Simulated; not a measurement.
**Ti(0001) / 5.0 Å vacuum / Ti(0001): how fine must the k-mesh be?**

A convergence test of the meshes for Ti(0001) / 5.0 Å vacuum / Ti(0001).

Program: an electronic-structure code. Level of theory: plane-wave DFT, PBE, PAW files; density and current solved under bias between two reservoirs (Landauer), atoms on ideal sites. Results are calculated unless marked as measured.

### Step 1. Starting point

The cell holds 22 atoms: 22 Ti. Its edges and angles: a = 2.950 Å, b = 2.950 Å, c = 65.860 Å, α = 90.0°, β = 90.0°, γ = 120.0°. It derives from Ti. Regions: left lead, 11 atoms (11 Ti); right lead, 11 atoms (11 Ti). Vacuum lies along c.

### Step 2. Transmission mesh of span 12 Å

This rung takes 4×4 points for the density and 6×6 for the transmission; the ladder names a rung by the width, 12 Å, that the transmission's count times the spacing of lattice rows has to reach. The coarsest rung comes first, to see how wrong a quick look can be.

The input, input.yaml:

```yaml
crystal:
  lattice:
    - [2.95, 0.0, 0.0]
    - [-1.475, 2.5547749412, 0.0]
    - [0.0, 0.0, 65.86]
  atoms:
    - { symbol: Ti, position: [0.3333333333, 0.6666666667, 0.1062860613] }
    - { symbol: Ti, position: [0.6666666667, 0.3333333333, 0.1418615244] }
    - { symbol: Ti, position: [0.3333333333, 0.6666666667, 0.1774369875] }
    - { symbol: Ti, position: [0.6666666667, 0.3333333333, 0.2130124507] }
    - { symbol: Ti, position: [0.3333333333, 0.6666666667, 0.2485879138] }
    - { symbol: Ti, position: [0.6666666667, 0.3333333333, 0.2841633769] }
    - { symbol: Ti, position: [0.3333333333, 0.6666666667, 0.31973884] }
    - { symbol: Ti, position: [0.6666666667, 0.3333333333, 0.3553143031] }
    - { symbol: Ti, position: [0.3333333333, 0.6666666667, 0.3908897662] }
    - { symbol: Ti, position: [0.6666666667, 0.3333333333, 0.4264652293] }
    - { symbol: Ti, position: [0.3333333333, 0.6666666667, 0.4620406924] }
    - { symbol: Ti, position: [0.3333333333, 0.6666666667, 0.5379593076] }
    - { symbol: Ti, position: [0.6666666667, 0.3333333333, 0.5735347707] }
    - { symbol: Ti, position: [0.3333333333, 0.6666666667, 0.6091102338] }
    - { symbol: Ti, position: [0.6666666667, 0.3333333333, 0.6446856969] }
    - { symbol: Ti, position: [0.3333333333, 0.6666666667, 0.68026116] }
    - { symbol: Ti, position: [0.6666666667, 0.3333333333, 0.7158366231] }
    - { symbol: Ti, position: [0.3333333333, 0.6666666667, 0.7514120862] }
    - { symbol: Ti, position: [0.6666666667, 0.3333333333, 0.7869875493] }
    - { symbol: Ti, position: [0.3333333333, 0.6666666667, 0.8225630125] }
    - { symbol: Ti, position: [0.6666666667, 0.3333333333, 0.8581384756] }
    - { symbol: Ti, position: [0.3333333333, 0.6666666667, 0.8937139387] }
kpoints:
  mp_grid: { grid: [4, 4, 1] }
hamiltonian:
  xc: pbe
scf:
  occupations: { method: fermi_dirac, width: 0.1 }
  max_iter: 80
output:
  current_voltage:
    leads: [[4, 6], [15, 17]]
    bias: [0.5]
    kmesh: [6, 6]
    de: 0.036
    electrode_ends: [10, 11]
  write_potential: true
  write_density: true
  volumetric_format: npy
```

On the command line:

```sh
> dft run input.yaml --threads 4 --pin off --max-ram 15360MiB --backend cpu --events-out ev --progress --plain --runs-dir out
```

Numbers of over 12 decimals in the logs are rounded to 6 here.

Output:

```text
Engine: dft, aarch64-unknown-linux-gnu
Pseudopotentials: kind: paw
Pseudopotential: Ti, paw, valence charge 12, recommended cutoff 420 eV (normal), Ti.paw
Functional definition: PBE
  parameter kappa = 0.804
  parameter beta = 0.066725
  exchange = pbe_x(kappa = kappa, mu = beta*pi^2/3)
  correlation = pbe_c(beta = beta)
Crystal: 22 atoms, lattice volume = 496.360 Å³
Basis set: ecut = 420 eV, 9533 PW (Γ)
Bands: 159, of which v1, the nominal top of the filled ones, is band 132 counted from 1 (131 counted from 0)
Symmetry: 12 space group operations
Space group: P-6m2 (ITA 187), of the structure as read, at distance tolerance 7.9e-5 Å
k-points: 4 of 16 (time reversal used)
Non-local potential: Ti, projectors of the file, l = 0: 3, l = 1: 2, l = 2: 3, l = 3: 1
PAW form: soft (Blöchl's): semilocal exchange-correlation on the pseudo side does not see the compensation charge
PAW one-centre angular grid: Ti, 590 points (default); XC on 64 Gauss nodes
Initial density: superposition of atomic densities (neutral atoms: chi_scale 0, normalization atom), corrected by the library's trained network
Initial wavefunctions: pseudopotential atomic-orbital guess
Functional: x = pbe(κ = 0.804, μ = 0.219515), c = pbe(β = 0.066725)
SCF iter   1: F=—  HF=-54989.585665 eV  |F-HF|=—  |Δ(HF+E_count)|=         —  Δρ=1.22e-2  dr2=3.19e1  ethr=1.77e-3  ⟨swp⟩=11.0  Hψ=3417  notcnv=0
preconditioner: auto → LDOS  [metal: Δε(μ)=0.017 eV  Ē_g=2.248 eV  σ=0.100 eV  W_gap=0.04  n_scr=50 (ndim 8)  ℏωp=15.6 eV  f_vac=0.181  D(μ)=32.76/eV (n_scr^D=378)  β→1.0]
SCF iter   2: F=—  HF=-54989.454710 eV  |F-HF|=—  |Δ(HF+E_count)|=   1.31e-1  Δρ=3.38e-3  dr2=5.04e-1  ethr=1.77e-3  ⟨swp⟩=1.2  Hψ=742  notcnv=0
SCF iter   3: F=—  HF=-54989.448385 eV  |F-HF|=—  |Δ(HF+E_count)|=   6.33e-3  Δρ=7.89e-4  dr2=2.35e-2  ethr=1.91e-4  ⟨swp⟩=1.8  Hψ=682  notcnv=0
SCF iter   4: F=—  HF=-54989.447259 eV  |F-HF|=—  |Δ(HF+E_count)|=   1.13e-3  Δρ=1.75e-4  dr2=1.95e-3  ethr=8.89e-6  ⟨swp⟩=9.0  Hψ=2046  notcnv=0
SCF iter   5: F=—  HF=-54989.447301 eV  |F-HF|=—  |Δ(HF+E_count)|=   4.20e-5  Δρ=1.03e-4  dr2=2.60e-4  ethr=7.39e-7  ⟨swp⟩=2.5  Hψ=778  notcnv=0
SCF iter   6: F=—  HF=-54989.447326 eV  |F-HF|=—  |Δ(HF+E_count)|=   2.50e-5  Δρ=2.24e-5  dr2=1.71e-5  ethr=9.86e-8  ⟨swp⟩=2.5  Hψ=843  notcnv=0
SCF iter   7: F=—  HF=-54989.447497 eV  |F-HF|=—  |Δ(HF+E_count)|=   1.71e-4  Δρ=1.08e-5  dr2=3.81e-6  ethr=6.48e-9  ⟨swp⟩=3.0  Hψ=933  notcnv=0
SCF iter   8: F=—  HF=-54989.447497 eV  |F-HF|=—  |Δ(HF+E_count)|=   9.54e-8  Δρ=3.96e-6  dr2=9.30e-7  ethr=1.44e-9  ⟨swp⟩=2.0  Hψ=718  notcnv=0
SCF iter   9: F=-54989.447497 eV  HF=-54989.447497 eV  |F-HF|=6.72e-9  |Δ(HF+E_count)|=   3.36e-9  Δρ=9.96e-7  dr2=1.64e-8  ethr=3.79e-11  ⟨swp⟩=6.0  Hψ=1609  notcnv=0
SCF 1 converged in 9 iterations: F = -54989.447497 eV  dr2 = 1.64e-8
  greatest PAW one-centre occupation: 0.999 electrons in one spin orbital (limit 2), on the Ti atom at site 19 (counted from 0), in its partial waves of l = 0
bias +0 V, iteration  1: dr2 1.88e-3 eV, mean Fermi level 9.3516 eV
bias +0 V, iteration  2: dr2 4.74e-4 eV, mean Fermi level 9.3548 eV
bias +0 V, iteration  3: dr2 1.77e-4 eV, mean Fermi level 9.3536 eV
bias +0 V, iteration  4: dr2 3.39e-5 eV, mean Fermi level 9.3538 eV
bias +0 V, iteration  5: dr2 6.30e-7 eV, mean Fermi level 9.3541 eV
bias +0 V, iteration  6: dr2 3.00e-8 eV, mean Fermi level 9.3541 eV
bias +0.5 V, iteration  1: dr2 1.08e3 eV, mean Fermi level 9.3360 eV
bias +0.5 V, iteration  2: dr2 1.31e2 eV, mean Fermi level 9.3571 eV
bias +0.5 V, iteration  3: dr2 7.25e0 eV, mean Fermi level 9.3497 eV
bias +0.5 V, iteration  4: dr2 9.49e-2 eV, mean Fermi level 9.3502 eV
bias +0.5 V, iteration  5: dr2 4.59e-3 eV, mean Fermi level 9.3516 eV
bias +0.5 V, iteration  6: dr2 4.93e-4 eV, mean Fermi level 9.3516 eV
bias +0.5 V, iteration  7: dr2 3.24e-4 eV, mean Fermi level 9.3515 eV
bias +0.5 V, iteration  8: dr2 1.02e-5 eV, mean Fermi level 9.3516 eV
bias +0.5 V, iteration  9: dr2 8.78e-7 eV, mean Fermi level 9.3517 eV
bias +0.5 V, iteration 10: dr2 5.95e-8 eV, mean Fermi level 9.3517 eV
transmission: 28 of 217 steps passed
transmission: 51 of 217 steps passed
[...]
transmission: 217 of 217 steps passed
WARN: The output density's exchange-correlation potential varies sharply where the density is thin. Do not read a vacuum level from v_tot or v_xc, or from such a field of the output density. On a cell that repeats whose density bears no net charge and no dipole along the vacuum's axis use v_es (v_loc + v_h of the components); under efield.dipole_correction with no amplitude use v_es + v_field, which holds any externa [...]
SCF converged after 9 iterations
Free energy (F): -54989.447497 eV
Harris-Foulkes:  -54989.447497 eV  (|F-HF|=6.72e-9)
Internal energy: -54988.357910 eV  (E = F + TS)
E sigma→0 (E₀):  -54988.902704 eV
Entropy (-TS):   -1.089587 eV (-49.527 meV/atom)
Fermi energy:    9.351814 eV
--- Per-component energies (eV) ---
  E_band       = -4511.189244
  E_kinetic    = 5975.110239
  E_local      = -257436.004671  (includes V_loc(G=0)·N_el)
  E_nonlocal   = 180.584923
  E_hartree    = 126598.900931
  E_xc         = -2135.455159
  E_vxc        = -2670.634150  (∫ρ·V_xc dr)
  E_paw        = -23046.000702  (= ΣΔE_a)
  E_vpaw       = -3757.987986  (= ΣTr[D̂ρ^β])
  E_aug_tail   = 0.002678  (compensation charges beyond the density's cutoff)
  E_ewald      = 94874.503850
  E_smearing   = -1.089587  (= −TS)
  E_closure    = 0.000000  (closes the sum)
  Σ components = -54989.447497   (vs F -54989.447497, Δ=0.00e0)
--- Band table (eV) ---
  k-point 0: bands = [... 128 lower, 10.0414, 10.0535, 10.0535, 10.0535, 10.0535, 10.0568, 10.0568, 10.0568, ... 23 higher]
  k-point 1: bands = [... 128 lower, 9.1402, 9.1466, 9.2940, 9.3805, 9.3805, 9.4724, 9.6724, 9.6928, ... 23 higher]
  k-point 2: bands = [... 128 lower, 8.6949, 8.6976, 9.5816, 9.6459, 9.6518, 9.7071, 9.9523, 9.9524, ... 23 higher]
  k-point 3: bands = [... 128 lower, 8.9275, 8.9326, 9.0213, 9.1097, 9.1104, 9.1937, 9.3402, 9.3527, ... 23 higher]
--- Current–voltage curve ---
  leads      : [4, 6] from 7.00 to 30.43 and [15, 17] from 35.43 to 58.86 Å, reservoirs outside 21.91 and 43.95
  electrodes : end at 30.43 and 35.43 Å
  density    : 438 bands, filled at a thermal energy of 1.000e-1 eV; current at 300 K
  bias (V)   current (A)   every other point   every other energy   edges, levels   drop (V)   electrons moved   misfit (meV)   iterations
        +0      0.0000e0            0.0000e0             0.0000e0        0.0000e0     +0.000            0.00e0           45.5   6
      +0.5     9.4396e-7           9.8920e-8            9.4400e-7       6.6493e-8     +0.407           9.23e-4          114.0   10
  At 0 V the conductance is 2.5402e-6 S, 3.3705e13 S/m².
```

Elapsed: 2.3 min, on 4 threads of Arm Neoverse V2, shared host; peak memory 4.1 GiB; 8 min of CPU time.

The run finished; it serves as a test, and its numbers are not taken as the result.

### Step 3. Transmission mesh of span 25 Å

This rung takes 8×8 points for the density and 10×10 for the transmission; the ladder names a rung by the width, 25 Å, that the transmission's count times the spacing of lattice rows has to reach.

Edit input.yaml of step 2 so:

```diff
@@ -29,3 +29,3 @@
 kpoints:
-  mp_grid: { grid: [4, 4, 1] }
+  mp_grid: { grid: [8, 8, 1] }
 hamiltonian:
@@ -39,3 +39,3 @@
     bias: [0.5]
-    kmesh: [6, 6]
+    kmesh: [10, 10]
     de: 0.036
```

Output:

```text
[...]
Crystal: 22 atoms, lattice volume = 496.360 Å³
Basis set: ecut = 420 eV, 9533 PW (Γ)
Bands: 159, of which v1, the nominal top of the filled ones, is band 132 counted from 1 (131 counted from 0)
Symmetry: 12 space group operations
[...]
k-points: 10 of 64 (time reversal used)
[...]
SCF iter   1: F=—  HF=-54989.584124 eV  |F-HF|=—  |Δ(HF+E_count)|=         —  Δρ=1.27e-2  dr2=3.74e1  ethr=1.77e-3  ⟨swp⟩=9.3  Hψ=7664  notcnv=0
[...]
SCF iter   9: F=-54989.423132 eV  HF=-54989.423132 eV  |F-HF|=4.64e-9  |Δ(HF+E_count)|=   3.81e-8  Δρ=9.18e-7  dr2=1.04e-8  ethr=3.79e-11  ⟨swp⟩=8.5  Hψ=3625  notcnv=0
SCF 1 converged in 9 iterations: F = -54989.423132 eV  dr2 = 1.04e-8
[...]
bias +0 V, iteration  1: dr2 3.50e-2 eV, mean Fermi level 9.3894 eV
bias +0 V, iteration  2: dr2 1.21e-3 eV, mean Fermi level 9.3920 eV
bias +0 V, iteration  3: dr2 5.87e-4 eV, mean Fermi level 9.3908 eV
bias +0 V, iteration  4: dr2 2.92e-5 eV, mean Fermi level 9.3912 eV
bias +0 V, iteration  5: dr2 1.01e-6 eV, mean Fermi level 9.3914 eV
bias +0 V, iteration  6: dr2 1.94e-7 eV, mean Fermi level 9.3914 eV
bias +0 V, iteration  7: dr2 2.88e-8 eV, mean Fermi level 9.3914 eV
bias +0.5 V, iteration  1: dr2 9.37e2 eV, mean Fermi level 9.3588 eV
bias +0.5 V, iteration  2: dr2 6.68e1 eV, mean Fermi level 9.3941 eV
bias +0.5 V, iteration  3: dr2 7.11e0 eV, mean Fermi level 9.3901 eV
bias +0.5 V, iteration  4: dr2 2.59e-1 eV, mean Fermi level 9.3931 eV
bias +0.5 V, iteration  5: dr2 2.30e-2 eV, mean Fermi level 9.3924 eV
bias +0.5 V, iteration  6: dr2 1.35e-3 eV, mean Fermi level 9.3924 eV
bias +0.5 V, iteration  7: dr2 9.67e-5 eV, mean Fermi level 9.3923 eV
bias +0.5 V, iteration  8: dr2 4.63e-5 eV, mean Fermi level 9.3922 eV
bias +0.5 V, iteration  9: dr2 5.00e-6 eV, mean Fermi level 9.3923 eV
bias +0.5 V, iteration 10: dr2 4.99e-7 eV, mean Fermi level 9.3922 eV
bias +0.5 V, iteration 11: dr2 2.81e-7 eV, mean Fermi level 9.3922 eV
bias +0.5 V, iteration 12: dr2 1.31e-8 eV, mean Fermi level 9.3922 eV
transmission: 51 of 434 steps passed
transmission: 90 of 434 steps passed
[...]
transmission: 434 of 434 steps passed
[...]
SCF converged after 9 iterations
Free energy (F): -54989.423132 eV
[...]
Internal energy: -54988.381596 eV  (E = F + TS)
E sigma→0 (E₀):  -54988.902364 eV
Entropy (-TS):   -1.041537 eV (-47.343 meV/atom)
Fermi energy:    9.391113 eV
[...]
--- Band table (eV; the first three rows and the last of 10) ---
  k-point 0: bands = [... 128 lower, 10.0412, 10.0412, 10.0412, 10.0412, 10.0418, 10.0467, 10.0467, 10.0467, ... 23 higher]
  k-point 1: bands = [... 128 lower, 9.6773, 9.7083, 9.7319, 9.7563, 9.7710, 9.7930, 9.7975, 9.8620, ... 23 higher]
  k-point 2: bands = [... 128 lower, 9.1327, 9.1384, 9.2695, 9.3522, 9.3522, 9.4452, 9.6642, 9.6868, ... 23 higher]
  k-point 9: bands = [... 128 lower, 8.8808, 8.8853, 9.0854, 9.0925, 9.1489, 9.1542, 9.2910, 9.2950, ... 23 higher]
--- Current–voltage curve ---
[...]
electrodes : end at 30.43 and 35.43 Å
  density    : 434 bands, filled at a thermal energy of 1.000e-1 eV; current at 300 K
[...]
At 0 V the conductance is 1.0551e-5 S, 1.4000e14 S/m².
```

The job ended after 5.7 min (4 threads; peak memory 5.2 GiB).

The run finished; it serves as a test, and its numbers are not taken as the result.

### Step 4. Transmission mesh of span 50 Å

This rung takes 8×8 points for the density and 20×20 for the transmission; the ladder names a rung by the width, 50 Å, that the transmission's count times the spacing of lattice rows has to reach.

Edit input.yaml of step 3 so:

```diff
@@ -39,3 +39,3 @@
     bias: [0.5]
-    kmesh: [10, 10]
+    kmesh: [20, 20]
     de: 0.036
```

Output:

```text
[...]
Crystal: 22 atoms, lattice volume = 496.360 Å³
Basis set: ecut = 420 eV, 9533 PW (Γ)
Bands: 159, of which v1, the nominal top of the filled ones, is band 132 counted from 1 (131 counted from 0)
Symmetry: 12 space group operations
[...]
k-points: 10 of 64 (time reversal used)
[...]
SCF iter   1: F=—  HF=-54989.584124 eV  |F-HF|=—  |Δ(HF+E_count)|=         —  Δρ=1.27e-2  dr2=3.74e1  ethr=1.77e-3  ⟨swp⟩=9.3  Hψ=7664  notcnv=0
[...]
SCF iter   9: F=-54989.423132 eV  HF=-54989.423132 eV  |F-HF|=4.64e-9  |Δ(HF+E_count)|=   3.81e-8  Δρ=9.18e-7  dr2=1.04e-8  ethr=3.79e-11  ⟨swp⟩=8.5  Hψ=3625  notcnv=0
SCF 1 converged in 9 iterations: F = -54989.423132 eV  dr2 = 1.04e-8
[...]
bias +0 V, iteration  1: dr2 3.50e-2 eV, mean Fermi level 9.3894 eV
bias +0 V, iteration  2: dr2 1.21e-3 eV, mean Fermi level 9.3920 eV
bias +0 V, iteration  3: dr2 5.87e-4 eV, mean Fermi level 9.3908 eV
bias +0 V, iteration  4: dr2 2.92e-5 eV, mean Fermi level 9.3912 eV
bias +0 V, iteration  5: dr2 1.01e-6 eV, mean Fermi level 9.3914 eV
bias +0 V, iteration  6: dr2 1.94e-7 eV, mean Fermi level 9.3914 eV
bias +0 V, iteration  7: dr2 2.88e-8 eV, mean Fermi level 9.3914 eV
bias +0.5 V, iteration  1: dr2 9.37e2 eV, mean Fermi level 9.3588 eV
bias +0.5 V, iteration  2: dr2 6.68e1 eV, mean Fermi level 9.3941 eV
bias +0.5 V, iteration  3: dr2 7.11e0 eV, mean Fermi level 9.3901 eV
bias +0.5 V, iteration  4: dr2 2.59e-1 eV, mean Fermi level 9.3931 eV
bias +0.5 V, iteration  5: dr2 2.30e-2 eV, mean Fermi level 9.3924 eV
bias +0.5 V, iteration  6: dr2 1.35e-3 eV, mean Fermi level 9.3924 eV
bias +0.5 V, iteration  7: dr2 9.67e-5 eV, mean Fermi level 9.3923 eV
bias +0.5 V, iteration  8: dr2 4.63e-5 eV, mean Fermi level 9.3922 eV
bias +0.5 V, iteration  9: dr2 5.00e-6 eV, mean Fermi level 9.3923 eV
bias +0.5 V, iteration 10: dr2 4.99e-7 eV, mean Fermi level 9.3922 eV
bias +0.5 V, iteration 11: dr2 2.81e-7 eV, mean Fermi level 9.3922 eV
bias +0.5 V, iteration 12: dr2 1.31e-8 eV, mean Fermi level 9.3922 eV
transmission: 144 of 1364 steps passed
transmission: 276 of 1364 steps passed
[...]
transmission: 1364 of 1364 steps passed
[...]
SCF converged after 9 iterations
Free energy (F): -54989.423132 eV
[...]
Internal energy: -54988.381596 eV  (E = F + TS)
E sigma→0 (E₀):  -54988.902364 eV
Entropy (-TS):   -1.041537 eV (-47.343 meV/atom)
Fermi energy:    9.391113 eV
[...]
--- Band table (eV; the first three rows and the last of 10) ---
  k-point 0: bands = [... 128 lower, 10.0412, 10.0412, 10.0412, 10.0412, 10.0418, 10.0467, 10.0467, 10.0467, ... 23 higher]
  k-point 1: bands = [... 128 lower, 9.6773, 9.7083, 9.7319, 9.7563, 9.7710, 9.7930, 9.7975, 9.8620, ... 23 higher]
  k-point 2: bands = [... 128 lower, 9.1327, 9.1384, 9.2695, 9.3522, 9.3522, 9.4452, 9.6642, 9.6868, ... 23 higher]
  k-point 9: bands = [... 128 lower, 8.8808, 8.8853, 9.0854, 9.0925, 9.1489, 9.1542, 9.2910, 9.2950, ... 23 higher]
--- Current–voltage curve ---
[...]
electrodes : end at 30.43 and 35.43 Å
  density    : 434 bands, filled at a thermal energy of 1.000e-1 eV; current at 300 K
[...]
At 0 V the conductance is 8.1492e-6 S, 1.0813e14 S/m².
```

The job ended after 7 min (4 threads; peak memory 5.2 GiB).

This step gave:

```yaml
free_energy: -54989.4231 eV
energy_at_zero_smearing: -54988.9024 eV
fermi_energy: 9.391 eV
conductance_at_0_v: 1.08e14 S/m²
conductance_at_0_v_per_cell: 0.1052 G₀
current_at_0p5_v: 1.66e-6 A
voltage_drop_at_0p5_v: 0.4331 V
cell_area: 7.537 Å²
i_v_at_the_lowest_positive_bias_per_cell: 0.04280 G₀
```

Cell area 7.537 Å². The current through one cell, I by bias:

| bias (V) | current through one cell, I (μA) |
| --- | --- |
| 0.000 | 0 |
| 0.500 | 1.66 |

Curves for up to five of the biases; the window between the two Fermi levels is ±V/2. Table of transmission per spin, zone mean by energy, zero at the mean Fermi level; read off at these points:

| energy (eV) | 0 V | 0.5 V |
| --- | --- | --- |
| -0.540 | - | 0.0671 |
| -0.504 | - | 0.0388 |
| -0.468 | - | 0.0311 |
| -0.432 | - | 0.0349 |
| -0.396 | - | 0.0300 |
| -0.360 | - | 0.0334 |
| -0.324 | - | 0.0235 |
| -0.288 | 0.0885 | 0.0207 |
| -0.252 | 0.0898 | 0.0283 |
| -0.216 | 0.107 | 0.0287 |
| -0.180 | 0.101 | 0.0249 |
| -0.144 | 0.0987 | 0.00760 |
| -0.108 | 0.0801 | 0.0132 |
| -0.072 | 0.0793 | 0.0150 |
| -0.036 | 0.0908 | 0.0193 |
| 0.000 | 0.100 | 0.0318 |
| 0.036 | 0.120 | 0.0389 |
| 0.072 | 0.129 | 0.0863 |
| 0.108 | 0.112 | 0.0559 |
| 0.144 | 0.145 | 0.0656 |
| 0.180 | 0.133 | 0.0845 |
| 0.216 | 0.183 | 0.0923 |
| 0.252 | 0.164 | 0.0765 |
| 0.288 | 0.266 | 0.0728 |
| 0.324 | - | 0.0463 |
| 0.360 | - | 0.0486 |
| 0.396 | - | 0.0487 |
| 0.432 | - | 0.0903 |
| 0.468 | - | 0.0724 |
| 0.504 | - | 0.134 |
| 0.540 | - | 0.115 |

Open channels of the leads at 0 V, zone mean against energy, zero at the Fermi level:

| energy (eV) | channels left | channels right |
| --- | --- | --- |
| -0.288 | 0.39 | 0.39 |
| -0.252 | 0.51 | 0.51 |
| -0.216 | 0.54 | 0.54 |
| -0.180 | 0.6 | 0.6 |
| -0.144 | 0.615 | 0.615 |
| -0.108 | 0.57 | 0.57 |
| -0.072 | 0.6 | 0.6 |
| -0.036 | 0.63 | 0.63 |
| 0.000 | 0.65 | 0.65 |
| 0.036 | 0.65 | 0.65 |
| 0.072 | 0.71 | 0.71 |
| 0.108 | 0.677 | 0.677 |
| 0.144 | 0.845 | 0.845 |
| 0.180 | 0.905 | 0.905 |
| 0.216 | 1.02 | 1.02 |
| 0.252 | 1.04 | 1.04 |
| 0.288 | 1.1 | 1.1 |

Hartree potential energy less that at 0 V, planar mean, 0.5 V against z:

| z (Å) | Hartree potential energy less that at 0 V, planar mean, 0.5 V (eV) |
| --- | --- |
| 0 | 0.00177 |
| 2 | 0.109 |
| 4 | 0.212 |
| 6 | 0.257 |
| 8 | 0.251 |
| 10 | 0.250 |
| 12 | 0.250 |
| 14 | 0.247 |
| 16 | 0.243 |
| 18 | 0.239 |
| 20 | 0.234 |
| 22 | 0.227 |
| 24 | 0.219 |
| 26 | 0.209 |
| 28 | 0.172 |
| 30 | 0.152 |
| 32 | 0.0135 |
| 34 | -0.132 |
| 36 | -0.126 |
| 38 | -0.172 |
| 40 | -0.199 |
| 42 | -0.204 |
| 44 | -0.219 |
| 46 | -0.226 |
| 48 | -0.233 |
| 50 | -0.240 |
| 52 | -0.244 |
| 54 | -0.248 |
| 56 | -0.249 |
| 58 | -0.250 |
| 60 | -0.257 |
| 62 | -0.203 |
| 64 | -0.0980 |

The biased cycles converged, and the potential of a lead differs from one period to the next by at most 70 meV, more than the few hundredths of an eV wanted.

(Part 1 of 2 ends here.)

[Logs are printed without paths, hosts, clocks, repeated set-up lines and the standing remarks that a program may print on its own settings, such as how far it seeks lower states.]

[Hosts, paths, dates, database ids (printed as entryN), source tags and the programs' standing remarks are cut or masked in the printed files.]
